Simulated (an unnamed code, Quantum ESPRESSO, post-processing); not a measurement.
# 2H-TaS2, 1 layer in an electric field, part 5 of 6

How does 2H-TaS2, 1 layer respond to a gate-like field without added charge?

Quantum ESPRESSO 7.5; plane-wave DFT, PBE, GBRV ultrasoft pseudopotentials; geometry and cross-check by the unnamed code with PAW datasets.

So far. Step 12 (Potential by pp.x): The slope in the vacuum is 0.300 eV/Å for an applied 0.30 V/Å, as it should be. Step 13 (Band structure: field 0.3 V/Å): Upper empty bands that drop with the field can be states of the vacuum, held by the sawtooth; they depend on the cell's width.

## (14) Density by pp.x

The density shows how far the electrons spill into the vacuum.

f0.rho.in

```
&inputpp
  prefix = 'f0'
  outdir = './out'
  filplot = 'f0.rho.dat'
  plot_num = 0
/
```

On the command line:

```bash
OMP_NUM_THREADS=1 mpirun -n 4 pp.x -in f0.rho.in > f0.rho.out
```

Numbers of over 12 decimals in the logs are rounded to 6 here.

The log of the run:

```text
[banner, memory and clock lines left out]
Program POST-PROC v.7.5 starts

          URL

     ./out/f0.save/

     IMPORTANT: XC functional enforced from input :
     Exchange-correlation= PBE
                           (   1   4   3   4   0   0   0)
     Any further DFT definition will be discarded
     Please, verify this is what you really want

     negative rho (up, down):  9.548E-02 0.000E+00

     Adding external electric field

     Computed dipole along edir(3) :
        Dipole               -0.0001 Ry au,         -0.0001 Debye
        Dipole field         -0.0000 Ry au,

        Potential amp.        0.0000 Ry
        Total length         37.1680 bohr

     Calling punch_plot, plot_num =   0
     Writing data to file  f0.rho.dat
     Message from routine chdens:
     namelist plot not found or invalid, exiting
```

Numbers from this step:

| Item | Value |
| --- | --- |
| electrons by integration | 25.00 e |

Mean over planes. The valence density, planar mean by z:

z (Å), valence density, planar mean (e/Å³) and a bar:
```
      5.0      0.000 
      5.5      0.000 
      6.0      0.001 
      6.5      0.003 
      7.0      0.013 
      7.5      0.063 ##
      8.0      0.240 ########
      8.5      0.383 ############
      9.0      0.448 ##############
      9.5      0.502 ################
     10.0      0.955 ##############################
     10.5      0.952 ##############################
     11.0      0.495 ################
     11.5      0.447 ##############
     12.0      0.381 ############
     12.5      0.234 #######
     13.0      0.061 ##
     13.5      0.012 
     14.0      0.002 
     14.5      0.001 
     15.0      0.000 
     15.5      0.000
```

Valence density in the ca plane at fractional y = 0.667, with atoms of S within 0.2 Å of it. It is the smooth field of the valence electrons, not physical close to the nuclei.

Values in units of 1e-1 e/Å³, 5 rows by 16 columns, each cell a mean:
```
0.0 0.0 0.0 0.0 0.0 0.0 0.5 1.6 4.0 3.8 1.6 0.4 0.0 0.0 0.0 0.0
0.0 0.0 0.0 0.0 0.0 0.1 1.3 4.1 3.6 3.6 4.0 1.1 0.1 0.0 0.0 0.0
0.0 0.0 0.0 0.0 0.0 0.2 4.8 9.3 4.8 5.3 9.3 4.4 0.2 0.0 0.0 0.0
0.0 0.0 0.0 0.0 0.0 0.2 5.8 9.0 5.3 5.8 9.0 5.4 0.2 0.0 0.0 0.0
0.0 0.0 0.0 0.0 0.0 0.1 2.3 6.7 3.9 4.0 6.6 2.0 0.1 0.0 0.0 0.0
```
Columns run along c (16.0 Å, from fractional 0.07 to 0.85 of the cell), rows up along a (3.3 Å). Atoms in or near the plane, at fractional coordinates: S at (0.42, 0.33), S at (0.58, 0.33).

The density integrates to 25.000 electrons, as the 25 of the input ask.

## (15) Density by pp.x

f2.rho.in

```
&inputpp
  prefix = 'f2'
  outdir = './out'
  filplot = 'f2.rho.dat'
  plot_num = 0
/
```

On the command line:

```bash
OMP_NUM_THREADS=1 mpirun -n 4 pp.x -in f2.rho.in > f2.rho.out
```

## (16) Charge moved by a field of 0.2 V/Å

This step gave:

```
largest charge moved across a plane : 0.001118 e/Å²
dipole step                         : -1.019 eV
```

Table of planar mean by z:

z (Å), planar mean (e/Å³) and a bar from the least value:
```
      3.0    0.00000 ###############
      3.5    0.00000 ###############
      4.0    0.00000 ###############
      4.5    0.00000 ###############
      5.0    0.00000 ###############
      5.5    0.00002 ###############
      6.0    0.00005 ################
      6.5    0.00013 ##################
      7.0    0.00034 #######################
      7.5    0.00068 ##############################
      8.0    0.00065 #############################
      8.5    0.00017 ###################
      9.0    0.00020 ###################
      9.5   -0.00012 ############
     10.0   -0.00013 ############
     10.5    0.00013 ##################
     11.0    0.00010 #################
     11.5   -0.00020 ###########
     12.0   -0.00018 ###########
     12.5   -0.00068 
     13.0   -0.00067 
     13.5   -0.00032 ########
     14.0   -0.00012 ############
     14.5   -0.00004 ##############
     15.0   -0.00001 ###############
     15.5    0.00000 ###############
     16.0    0.00000 ###############
     16.5    0.00000 ###############
     17.0    0.00000 ###############
     17.5    0.00000 ###############
```

The running integral, electrons below z by z:

```tsv
z (Å)	running integral, electrons below z (e/Å²)
3	2.1e-8
4	2.2e-7
5	2.3e-6
6	2.4e-5
7	1.9e-4
8	8.3e-4
9	0.00108
10	0.00101
11	0.00111
12	9.7e-4
13	3.7e-4
14	4.8e-5
15	4.5e-6
16	3.7e-7
17	2.9e-8
```

## (17) Polarisability from the dipole between 0 and 0.1 V/A

Numbers from this step:

- change of slope in the vacuum: 0.10000 eV/Å
- polarisability a cell: 3.927 Å³
- sheet polarisability 4πα/A: 5.106 Å

The change of the potential energy, second field less first by z:

z (Å), change of the potential energy, second field less first (eV) and a bar from the least value:
```
      0.0     -0.384 #######
      0.5     -0.718 
      1.0     -0.668 #
      1.5     -0.618 ##
      2.0     -0.568 ###
      2.5     -0.518 ####
      3.0     -0.468 #####
      3.5     -0.418 ######
      4.0     -0.368 ########
      4.5     -0.318 #########
      5.0     -0.268 ##########
      5.5     -0.219 ###########
      6.0     -0.169 ############
      6.5     -0.121 #############
      7.0     -0.076 ##############
      7.5     -0.038 ###############
      8.0     -0.016 ###############
      8.5     -0.007 ###############
      9.0     -0.004 ###############
      9.5     -0.004 ###############
     10.0     -0.002 ###############
     10.5      0.002 ################
     11.0      0.004 ################
     11.5      0.004 ################
     12.0      0.008 ################
     12.5      0.017 ################
     13.0      0.040 ################
     13.5      0.078 #################
     14.0      0.123 ##################
     14.5      0.172 ###################
     15.0      0.221 ####################
     15.5      0.271 #####################
     16.0      0.321 ######################
     16.5      0.371 ########################
     17.0      0.421 #########################
     17.5      0.471 ##########################
     18.0      0.521 ###########################
     18.5      0.571 ############################
     19.0      0.621 #############################
     19.5      0.671 ##############################
     20.0      0.483 ##########################
```

## (18) Dipole against field

The dipole along the normal, dipole moment by applied field:

```tsv
applied field (V/Å)	dipole along the normal, dipole moment (e·Å)
0.000	-2.1e-5
0.100	0.0273
0.200	0.0544
0.300	0.0816
```

## (19) Cross-check with the unnamed code: field 0.1 V/Å

As a check, the same structure is run in the unnamed code.

Level of this step: plane-wave DFT, PBE, unnamed-code PAW (unnamed code).

input.yaml

```yaml
crystal:
  lattice:
    - [3.3408097527, 0.0, 0.0]
    - [-1.6704048764, 2.8932261151, 0.0]
    - [0.0, 0.0, 20.4879602444]
  atoms:
    - { symbol: S, position: [0.3333333333, 0.6666666667, 0.4237022884] }
    - { symbol: Ta, position: [0.0, 0.0, 0.4999999976] }
    - { symbol: S, position: [0.3333333333, 0.6666666667, 0.5762977139] }
kpoints:
  mp_grid: { grid: [12, 12, 1] }
hamiltonian:
  xc: pbe
scf:
  occupations: { method: fermi_dirac, width: 0.054 }
  convergence: { dr2_threshold: 1.0e-09 }
efield:
  axis: 3
  dipole_correction: true
  ramp_position: 0.97
  ramp_width: 0.04
  amplitude: 0.1
output:
  write_potential: true
  write_density: true
  volumetric_format: npy
```

On the command line:

```bash
dft run input.yaml --threads 4 --pin off --max-ram 8192MiB --backend cpu --events-out ev --progress --plain --runs-dir out
```

The log of the run:

```text
[...]
Crystal: 3 atoms, lattice volume = 198.031 Å³
Basis set: ecut = 420 eV, 3885 PW (Γ)
Bands: 17, of which v1, the nominal top of the filled ones, is band 13 counted from 1 (12 counted from 0)
Symmetry: 6 space group operations
k-points: 19 of 144 (time reversal used)
[...]
SCF iter   1: F=—  HF=-11740.148930 eV  |F-HF|=—  |Δ(HF+E_count)|=         —  Δρ=2.74e-2  dr2=2.02e0  ethr=3.10e-3  p=0.028 e·Å  D=2.57e-2 V/Å  ΔV_dip=-0.53 eV  dr2_dipole=2.48e-5  V_vac-E_F(+/−)=7.29/5.97 eV  ⟨swp⟩=9.5  Hψ=2278  notcnv=0
[...]
SCF iter  10: F=-11739.569261 eV  HF=-11739.569261 eV  |F-HF|=4.10e-9  |Δ(HF+E_count)|=   5.04e-8  Δρ=6.56e-7  dr2=5.33e-10  ethr=4.00e-12  p=0.027 e·Å  D=2.49e-2 V/Å  ΔV_dip=-0.51 eV  dr2_dipole=1.16e-11  V_vac-E_F(+/−)=6.56/5.22 eV  ⟨swp⟩=3.2  Hψ=1389  notcnv=0
SCF 1 converged in 10 iterations: F = -11739.569261 eV  dr2 = 5.33e-10
[...]
WARN: The output density's exchange-correlation potential varies sharply where the density is thin. Do not read a vacuum level from v_tot or v_xc, or from such a field of the output density. On a cell that repeats whose density bears no net charge and no dipole along the vacuum's axis use v_es (v_loc + v_h of the components); under efield.dipole_correction with no amplitude use v_es + v_field, which holds any externa [...]
SCF converged after 10 iterations
Free energy (F): -11739.569261 eV
[...]
Internal energy: -11739.546707 eV  (E = F + TS)
E sigma→0 (E₀):  -11739.557984 eV
Entropy (-TS):   -0.022554 eV (-7.518 meV/atom)
Fermi energy:    -1.347329 eV
Dipole field:    D = 0.024859 V/Å  (p = 0.027206 e·Å, saw-weighted, corrected)
Work function:   not extracted (applied field tilts the vacuum); planar V_es + V_field profile in the machine report
[...]
--- Band table (eV; the first three rows and the last of 19) ---
  k-point 0: bands = [... 9 lower, -2.8761, -2.6685, -2.6685, -0.3192, 1.8794, 1.8794, 1.9753, 1.9753]
  k-point 1: bands = [... 9 lower, -3.2936, -2.8240, -2.4501, -0.4210, 1.8102, 1.8285, 1.9125, 2.0865]
  k-point 2: bands = [... 9 lower, -3.4703, -3.1911, -2.4295, -0.7838, 1.6437, 1.7909, 1.9024, 2.5799]
  k-point 18: bands = [... 9 lower, -4.8113, -4.0642, -3.1031, -0.6740, 0.9833, 2.8927, 3.3470, 4.4380]
```

Wall time 2.5 s (4 threads); peak memory 0.49 GiB.

Numbers from this step:

* free energy: -11739.5693 eV
* energy at zero smearing: -11739.5580 eV
* smearing term TS: 0.02255 eV
* Fermi energy: -1.347 eV
* dipole along the normal: 0.02721 e·Å

At 0.1 V/Å the unnamed code's dipole is 0.0272 e Å against 0.0273 from pw.x.

## (20) The same in the unnamed code: field -0.1 V/Å

input.yaml is the input of step 19 with these lines changed:

```diff
@@ -21,3 +21,3 @@
   ramp_width: 0.04
-  amplitude: 0.1
+  amplitude: -0.1
 output:
```

The log of the run:

```text
[...]
Crystal: 3 atoms, lattice volume = 198.031 Å³
Basis set: ecut = 420 eV, 3885 PW (Γ)
Bands: 17, of which v1, the nominal top of the filled ones, is band 13 counted from 1 (12 counted from 0)
Symmetry: 6 space group operations
k-points: 19 of 144 (time reversal used)
[...]
--- Band table (eV; the first three rows and the last of 19) ---
  k-point 0: bands = [... 9 lower, -2.9069, -2.6993, -2.6993, -0.3500, 1.8486, 1.8486, 1.9445, 1.9445]
  k-point 1: bands = [... 9 lower, -3.3244, -2.8548, -2.4809, -0.4518, 1.7794, 1.7977, 1.8817, 2.0557]
  k-point 2: bands = [... 9 lower, -3.5011, -3.2219, -2.4603, -0.8146, 1.6129, 1.7601, 1.8716, 2.5491]
  k-point 18: bands = [... 9 lower, -4.8421, -4.0950, -3.1339, -0.7048, 0.9526, 2.8619, 3.3162, 4.4072]
[key lines of the parts left out:]
SCF converged after 10 iterations
Free energy (F): -11739.569261 eV
Fermi energy:    -1.378121 eV
Dipole field:    D = -0.024857 V/Å  (p = -0.027203 e·Å, saw-weighted, corrected)
```

It took 2.5 s on 4 threads; peak memory 0.49 GiB.

This step gave:

* Fermi energy: -1.378 eV
* dipole along the normal: -0.02720 e·Å

## (21) Dipole against field, the unnamed code

The dipole along the normal, dipole moment by applied field:

```tsv
applied field (V/Å)	dipole along the normal, dipole moment (e·Å)
-0.1000	-0.0272
0.0000	1.5e-6
0.1000	0.0272
```

(Continued in part 6 of 6.)

[Logs are printed without paths, hosts, clocks, repeated set-up lines and the standing remarks that a program may print on its own settings, such as how far it seeks lower states.]

[Hosts, paths, dates, database ids (printed as entryN), source tags and the programs' standing remarks are cut or masked in the printed files.]

[Maps of the electrostatic potential energy from the unnamed code leave out the sawtooth potential of an applied field or a dipole correction, so their vacuum need not be flat; planar profiles and work functions include it.]
